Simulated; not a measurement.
# 4-layer 1T-CdCl2 (AA) in a perpendicular field, part 2 of 3

What dipole does a perpendicular field induce in the 4-layer 1T-CdCl2 (AA), and does the gap follow? A positive field points along +c.

Plane-wave DFT, PBE-D3(BJ), built-in PAW.

So far, gap on the k-mesh (eV): step 2 (relaxing the slab) 3.64.

### Step 3. Single point, field 0, start network

A sawtooth potential applies the field, turning back in the middle of the vacuum. With the dipole correction the typed value is the field outside the slab. The induced dipole is small, so the SCF threshold is tight.

The cell differs from the one that the last finished run ended in (c 63.955 → 38.478 Å).

input.yaml reads:

```yaml
crystal:
  lattice:
    - [3.8531233717, 0.0, 0.0]
    - [-1.9265616859, 3.3369027238, 0.0]
    - [0.0, 0.0, 38.4780702289]
  atoms:
    - { symbol: Cl, position: [0.6666666667, 0.3333333333, 0.2338994639] }
    - { symbol: Cd, position: [0.0, 0.0, 0.2716633261] }
    - { symbol: Cl, position: [0.3333333333, 0.6666666667, 0.3092101034] }
    - { symbol: Cl, position: [0.6666666667, 0.3333333333, 0.3863692972] }
    - { symbol: Cd, position: [0.0, 0.0, 0.4239128877] }
    - { symbol: Cl, position: [0.3333333333, 0.6666666667, 0.461454596] }
    - { symbol: Cl, position: [0.6666666667, 0.3333333333, 0.538545404] }
    - { symbol: Cd, position: [0.0, 0.0, 0.5760871123] }
    - { symbol: Cl, position: [0.3333333333, 0.6666666667, 0.6136307028] }
    - { symbol: Cl, position: [0.6666666667, 0.3333333333, 0.6907898966] }
    - { symbol: Cd, position: [0.0, 0.0, 0.7283366739] }
    - { symbol: Cl, position: [0.3333333333, 0.6666666667, 0.7661005361] }
kpoints:
  mp_grid: { grid: [12, 12, 1] }
  band_path:
    path: [[0, 0, 0], [0.5, 0, 0], [0.33333333, 0.33333333, 0], [0, 0, 0]]
    npoints: 16
hamiltonian:
  xc: pbe
  dispersion: d3bj
scf:
  occupations: { method: fermi_dirac, width: 0.02585 }
  convergence: { dr2_threshold: 1.0e-10 }
efield:
  axis: 3
  dipole_correction: true
  ramp_position: 0.97
  ramp_width: 0.06
  amplitude: 0
output:
  dos: { projected: true, e_range: [-6, 5] }
  write_potential: true
  write_density: true
  volumetric_format: npy
  elf: true
```

Run with:

```sh
dft run input.yaml --threads 4 --pin off --max-ram 8192MiB --backend cpu --events-out ev --progress --plain --runs-dir out
```

Numbers of over 12 decimals in the logs are rounded to 6 here.

The program printed:

```text
[...]
Crystal: 12 atoms, lattice volume = 494.732 Å³
Basis set: ecut = 420 eV, 9741 PW (Γ)
Bands: 82, of which v1, the nominal top of the filled ones, is band 68 counted from 1 (67 counted from 0)
Symmetry: 6 space group operations
k-points: 19 of 144 (time reversal used)
[...]
SCF iter   1: F=—  HF=-41669.587062 eV  |F-HF|=—  |Δ(HF+E_count)|=         —  Δρ=4.30e-4  dr2=1.24e-3  ethr=1.77e-3  p=0.000 e·Å  D=1.00e-13 V/Å  ΔV_dip=-0.00 eV  dr2_dipole=7.26e-8  V_vac-E_F(+/−)=6.19/6.19 eV  ⟨swp⟩=11.2  Hψ=7869  notcnv=0  defer=23
efield: sawtooth ramp at fractional position 0.9700 (set: `efield.ramp_position`, or a place that a band, a saddle search or an elastic batch's reference lends), width 0.0600; the density the first Hamiltonian is built on has a dipole p = 0.000 e·Å; the dipole correction subtracts the counter field D = 1.00e-13 V/Å, which shifts the + side's vacuum level by -0.00 eV against the − side's; the planar-averaged density in the ramp window peaks in size at 2.8e-6 e/Å³
[...]
SCF iter   2: F=—  HF=-41669.587658 eV  |F-HF|=—  |Δ(HF+E_count)|=   5.96e-4  Δρ=2.48e-4  dr2=2.89e-4  ethr=9.14e-7  p=-0.000 e·Å  D=-4.41e-5 V/Å  ΔV_dip=0.00 eV  dr2_dipole=3.38e-8  V_vac-E_F(+/−)=6.15/6.14 eV  ⟨swp⟩=2.9  Hψ=3460  notcnv=0  defer=183
[...]
SCF iter   9: F=-41669.587954 eV  HF=-41669.587954 eV  |F-HF|=1.24e-10  |Δ(HF+E_count)|=  1.02e-10  Δρ=5.97e-8  dr2=3.44e-11  ethr=1.00e-12  p=0.000 e·Å  D=3.25e-7 V/Å  ΔV_dip=-0.00 eV  dr2_dipole=4.24e-12  V_vac-E_F(+/−)=6.11/6.11 eV  ⟨swp⟩=17.4  Hψ=6322  notcnv=0
the search or the solves at the SCF's close seem to have found levels that the self-consistency loop had missed (the run counts 1). By its estimate they hold under 1e-12 electrons; where the run keeps them, the occupations were computed again with them
SCF 1 converged in 9 iterations: F = -41669.587954 eV  dr2 = 3.44e-11
[...]
NSCF: frozen V_eff on 49 k-points
efield: sawtooth ramp at fractional position 0.9700 (kept from the solve that this one continues, or follows in the run), width 0.0600; the density the first Hamiltonian is built on has a dipole p = 0.000 e·Å; the dipole correction subtracts the counter field D = 3.25e-7 V/Å, which shifts the + side's vacuum level by -0.00 eV against the − side's; the planar-averaged density in the ramp window peaks in size at 5.1e-8 e/Å³
[...]
SCF converged after 9 iterations
Free energy (F): -41669.587954 eV
[...]
Internal energy: -41669.587954 eV  (E = F + TS)
E sigma→0 (E₀):  -41669.587954 eV
Fermi energy:    1.008072 eV
Dipole field:    D = -0.000001 V/Å  (p = -0.000004 e·Å, saw-weighted, corrected)
Work function:   Φ+ = 6.1072 eV   Φ− = 6.1072 eV
Levels:          The Fermi level and band energies are counted from a zero that moves with the ramp; work functions are not
[...]
--- Band table (eV; the first three rows and the last of 19) ---
  k-point 0: bands = [... 64 lower, -0.8837, -0.8837, -0.8644, -0.8644, 2.7731, 3.0036, 3.3223, 3.6180, ... 10 higher]
  k-point 1: bands = [... 64 lower, -0.9761, -0.9319, -0.8906, -0.8684, 3.0074, 3.2018, 3.4722, 3.7215, ... 10 higher]
  k-point 2: bands = [... 64 lower, -0.9538, -0.9393, -0.9041, -0.8749, 3.5337, 3.6433, 3.7967, 3.9367, ... 10 higher]
  k-point 18: bands = [... 64 lower, -1.0750, -1.0750, -0.9356, -0.9356, 4.3082, 4.4031, 4.5176, 4.6085, ... 10 higher]
```

It took 93 s on 4 threads of Intel Xeon at 2.50GHz (Skylake/Cascade Lake), shared host; peak memory 2 GiB; 5.5 min of CPU time.

Numbers from this step:

```yaml
dipole_along_the_normal: -3.92e-6 e·Å
gap_along_the_path: 3.638 eV
smallest_direct_gap_along_the_path: 3.638 eV
ionisation_energy_upper_face: 7.980 eV
electron_affinity_upper_face: 4.342 eV
gap_the_smaller_of_path_and_mesh: 3.638 eV
```

Running mean over a fixed 2.7 Å (it still follows the layers) of the planar mean; the ramp of the sawtooth is left out. The electron's electrostatic potential energy less the Fermi level by z:

z (Å), electron's electrostatic potential energy less the Fermi level (eV) and a bar from the least value:
```
        4       6.11 ##############################
        5       6.11 ##############################
        6       6.09 ##############################
        7       5.65 #############################
        8       2.36 ###################
        9      -1.17 ########
       10      -3.76 
       11      -3.72 
       12      -0.87 #########
       13       1.97 ##################
       14       1.49 ################
       15      -1.76 ######
       16      -3.86 
       17      -3.57 #
       18      -0.36 ###########
       19       2.15 ##################
       20       1.12 ###############
       21      -2.29 #####
       22      -3.87 
       23      -3.29 ##
       24       0.13 ############
       25       2.27 ##################
       26       0.72 ##############
       27      -2.76 ###
       28      -3.84 
       29      -2.88 ###
       30       0.71 ##############
       31       4.36 #########################
       32       6.03 ##############################
       33       6.10 ##############################
       34       6.11 ##############################
       35       6.11 ##############################
```

The density of states has structure finer than the step of the table below, so its rows give means over 0.5 eV, whole bins alone (the curve runs from -6 to 3.76 eV). Peaks (eV: height): -5.06: 29.9, -5.01: 34.0, -4.73: 22.9, -3.19: 22.9, -2.06: 55.5, -2.00: 42.9, -1.95: 63.0.

Table of density of states by energy, zero at the Fermi level of the run, which the smearing sets inside the gap; means over each step:

```tsv
energy (eV)	density of states (states/eV a cell)
-5.5	0
-5.0	12.1
-4.5	6.93
-4.0	8.98
-3.5	14.1
-3.0	15.7
-2.5	13.1
-2.0	26.9
-1.5	0
-1.0	0
-0.5	0
0.0	0
0.5	0
1.0	0
1.5	0
2.0	0.327
2.5	1.26
3.0	9.90
3.5	4.28
```

Projected DOS per atom over height of the atomic layer and energy from the Fermi level. Layers: Cl Cd Cl Cl Cd Cl Cl Cd Cl Cl Cd Cl from below.

Ten even steps from '_' (0.00 states/eV) to '@' (3.17 states/eV), each cell a mean:
```
________________________
..**....**....**....**..
__..____..____..____..__
________________________
________________________
________________________
________________________
________________________
________________________
________________________
________________________
________________________
--__--==__++++__==--__--
@@..@@##__####__##@@..@@
==__--==__====__==--__==
##__****__****__****__##
==__==++__++++__++==__==
--__----__----__----__--
::__::::__::::__::::__::
----====--====--====----
________________________
________________________
```
Columns: height of the atomic layer (Å) from 9 to 29.5 (not evenly spaced); rows upwards: energy from the Fermi level (eV) from -5.96 to 3.76.

Electronic bands along the path, in eV, zero at the Fermi level of the run, which the smearing sets inside the gap:

```tsv
point	band 65	band 66	band 67	band 68	band 69	band 70	band 71	band 72
Γ	-1.89	-1.89	-1.87	-1.87	1.76	2.00	2.31	2.61
halfway	-1.98	-1.92	-1.92	-1.89	2.90	2.98	3.07	3.16
M	-2.05	-2.01	-1.94	-1.88	2.86	2.89	2.97	3.05
halfway	-2.08	-2.05	-1.95	-1.93	3.22	3.22	3.23	3.25
K	-2.08	-2.08	-1.94	-1.94	3.30	3.40	3.51	3.60
halfway	-2.18	-1.99	-1.92	-1.90	3.17	3.18	3.20	3.21
Γ	-1.89	-1.89	-1.87	-1.87	1.76	2.00	2.31	2.61
```

Valence density in the ca plane at fractional y = 0.000, with atoms of Cd within 0.2 Å of it. It is the smooth field of the valence electrons, not physical close to the nuclei.

Values in e/Å³, 6 rows by 16 columns, each cell a mean:
```
 0  0  0  0  0  0  0  0  6  6  0  0  0  0  8  4
 0  0  0  0  0  0  0  0  0  0  0  0  0  0  0  0
 0  0  0  0  0  0  0  0  0  0  0  0  0  0  0  0
 0  0  0  0  0  0  0  0  0  0  0  0  0  0  0  0
 0  0  0  0  0  0  0  0  1  1  0  0  0  0  1  1
 0  0  0  0  0  0  0  0  9  8  0  0  0  0 11  6
```
Columns run along c (16.0 Å, from fractional 0.04 to 0.46 of the cell), rows up along a (3.9 Å). Atoms in or near the plane, at fractional coordinates: Cd at (0.27, 0.00), Cd at (0.42, 0.00).

Electrostatic potential energy in the ca plane at fractional y = 0.000, with atoms of Cd within 0.2 Å of it. With pseudopotentials it is smooth inside the atoms' cores, unlike the true potential.

Ten even steps from '0' (-25 eV) to '9' (7 eV), each cell a mean:
```
99999999999999999999872000158999999987300004
99999999999999999999985201378999999998620136
99999999999999999999987656788999999998865578
99999999999999999999888888888999999988888888
99999999999999999998888999888899999988899998
99999999999999999999888888888899999988888888
99999999999999999999988777888999999998887788
99999999999999999999986423588999999998743357
99999999999999999999873000268999999997410015
99999999999999999999862000048999999987200003
```
Columns run along c (16.0 Å, from fractional 0.04 to 0.46 of the cell; values clipped at the 3rd and 97th percentile), rows up along a (3.9 Å). Atoms in or near the plane, at fractional coordinates: Cd at (0.27, 0.00), Cd at (0.42, 0.00).

ELF in the ca plane at fractional y = 0.000, with atoms of Cd within 0.2 Å of it. It is the smooth field of the valence electrons, not physical close to the nuclei.

Values, 6 rows by 16 columns, each cell a mean:
```
0.00 0.00 0.00 0.00 0.00 0.00 0.02 0.09 0.46 0.45 0.08 0.01 0.02 0.11 0.52 0.38
0.00 0.00 0.00 0.00 0.00 0.02 0.21 0.35 0.18 0.18 0.35 0.11 0.17 0.32 0.18 0.18
0.00 0.00 0.00 0.00 0.00 0.07 0.48 0.71 0.26 0.27 0.71 0.26 0.36 0.69 0.20 0.35
0.00 0.00 0.00 0.00 0.00 0.06 0.42 0.65 0.21 0.23 0.65 0.23 0.32 0.62 0.17 0.29
0.00 0.00 0.00 0.00 0.00 0.01 0.12 0.21 0.23 0.23 0.21 0.07 0.10 0.20 0.26 0.21
0.00 0.00 0.00 0.00 0.00 0.00 0.01 0.08 0.54 0.53 0.08 0.01 0.01 0.11 0.61 0.45
```
Columns run along c (16.0 Å, from fractional 0.04 to 0.46 of the cell), rows up along a (3.9 Å). Atoms in or near the plane, at fractional coordinates: Cd at (0.27, 0.00), Cd at (0.42, 0.00).

The gap is 3.64 eV, with the valence edge 7.98 eV and the conduction edge 4.34 eV under the upper vacuum level.

### Step 4. Single point, field 0.1 V/Å

input.yaml: that of step 3 with these lines changed.

```diff
@@ -32,7 +32,6 @@
   dipole_correction: true
-  ramp_position: 0.97
-  ramp_width: 0.06
-  amplitude: 0
+  ramp_position: 0.9667
+  ramp_width: 0.0665
+  amplitude: 0.1
 output:
-  dos: { projected: true, e_range: [-6, 5] }
   write_potential: true
@@ -40,2 +39 @@
   volumetric_format: npy
-  elf: true
```

The program printed:

```text
[...]
Crystal: 12 atoms, lattice volume = 494.732 Å³
Basis set: ecut = 420 eV, 9741 PW (Γ)
Bands: 82, of which v1, the nominal top of the filled ones, is band 68 counted from 1 (67 counted from 0)
Symmetry: 6 space group operations
k-points: 19 of 144 (time reversal used)
[...]
k-point 0: bands = [... 64 lower, -0.8199, -0.8199, -0.6027, -0.6027, 2.6581, 3.0155, 3.3410, 3.7004, ... 10 higher]
  k-point 1: bands = [... 64 lower, -0.8978, -0.8284, -0.7450, -0.6110, 2.8792, 3.2103, 3.4953, 3.8162, ... 10 higher]
  k-point 2: bands = [... 64 lower, -1.0392, -0.8459, -0.8278, -0.6274, 3.3625, 3.6272, 3.8395, 4.0797, ... 10 higher]
  k-point 18: bands = [... 64 lower, -1.0733, -1.0514, -0.8046, -0.7760, 4.1317, 4.3577, 4.5578, 4.7896, ... 10 higher]
[key lines of the parts left out:]
SCF converged after 11 iterations
Free energy (F): -41669.593567 eV
Fermi energy:    1.062224 eV
Dipole field:    D = 0.041064 V/Å  (p = 0.112272 e·Å, saw-weighted, corrected)
```

The job ended after 92 s (4 threads; peak memory 1.8 GiB).

The dipole is 0.112 e·Å, and the gap 3.261 eV.

### Step 5. Atoms held, field -0.1 V/Å

input.yaml: that of step 4 with these lines changed.

```diff
@@ -34,3 +34,3 @@
   ramp_width: 0.0665
-  amplitude: 0.1
+  amplitude: -0.1
 output:
```

The program printed:

```text
[...]
Crystal: 12 atoms, lattice volume = 494.732 Å³
Basis set: ecut = 420 eV, 9741 PW (Γ)
Bands: 82, of which v1, the nominal top of the filled ones, is band 68 counted from 1 (67 counted from 0)
Symmetry: 6 space group operations
k-points: 19 of 144 (time reversal used)
[...]
k-point 0: bands = [... 64 lower, -0.8201, -0.8201, -0.6029, -0.6029, 2.6579, 3.0153, 3.3407, 3.7002, ... 10 higher]
  k-point 1: bands = [... 64 lower, -0.8981, -0.8287, -0.7452, -0.6112, 2.8790, 3.2101, 3.4951, 3.8160, ... 10 higher]
  k-point 2: bands = [... 64 lower, -1.0394, -0.8461, -0.8280, -0.6277, 3.3623, 3.6270, 3.8392, 4.0794, ... 10 higher]
  k-point 18: bands = [... 64 lower, -1.0735, -1.0517, -0.8049, -0.7762, 4.1314, 4.3575, 4.5575, 4.7894, ... 10 higher]
[key lines of the parts left out:]
SCF converged after 11 iterations
Free energy (F): -41669.593567 eV
Fermi energy:    1.061998 eV
Dipole field:    D = -0.041065 V/Å  (p = -0.112274 e·Å, saw-weighted, corrected)
```

Elapsed: 89 s, on 4 threads; peak memory 1.8 GiB; 5.7 min of CPU time.

The dipole is -0.112 e·Å, and the gap 3.261 eV.

### Step 6. Single point, field 0.2 V/Å

input.yaml: that of step 5 with these lines changed.

```diff
@@ -34,3 +34,3 @@
   ramp_width: 0.0665
-  amplitude: -0.1
+  amplitude: 0.2
 output:
```

The program printed:

```text
[...]
Crystal: 12 atoms, lattice volume = 494.732 Å³
Basis set: ecut = 420 eV, 9741 PW (Γ)
Bands: 82, of which v1, the nominal top of the filled ones, is band 68 counted from 1 (67 counted from 0)
Symmetry: 6 space group operations
k-points: 19 of 144 (time reversal used)
[...]
k-point 0: bands = [... 64 lower, -0.7173, -0.7173, -0.3112, -0.3112, 2.4332, 2.9755, 3.4074, 3.8917, ... 10 higher]
  k-point 1: bands = [... 64 lower, -0.7269, -0.7198, -0.4561, -0.3204, 2.6424, 3.1572, 3.5703, 4.0246, ... 10 higher]
  k-point 2: bands = [... 64 lower, -0.8442, -0.7465, -0.6141, -0.3390, 3.0973, 3.5424, 3.9309, 4.3329, ... 10 higher]
  k-point 18: bands = [... 64 lower, -1.0035, -0.9639, -0.5661, -0.5161, 3.8621, 4.2638, 4.6493, 5.0589, ... 10 higher]
[key lines of the parts left out:]
SCF converged after 11 iterations
Free energy (F): -41669.610410 eV
Fermi energy:    1.093388 eV
Dipole field:    D = 0.082142 V/Å  (p = 0.224580 e·Å, saw-weighted, corrected)
```

Elapsed: 92 s, on 4 threads; peak memory 1.8 GiB; 5.7 min of CPU time.

The dipole is 0.225 e·Å, and the gap 2.744 eV.

[end of part 2 of 3]

[Logs are printed without paths, hosts, clocks, repeated set-up lines and the standing remarks that a program may print on its own settings, such as how far it seeks lower states.]

[Hosts, paths, dates, database ids (printed as entryN), source tags and the programs' standing remarks are cut or masked in the printed files.]

[Maps of the electrostatic potential energy from the program leave out the sawtooth potential of an applied field or a dipole correction, so their vacuum need not be flat; planar profiles and work functions include it.]

[The density of states shown here was stored with 400 of the rows of the run's finer table, so its peaks can read low, often by over a quarter, or be missed, and its means over a window can be off by a tenth or more.]
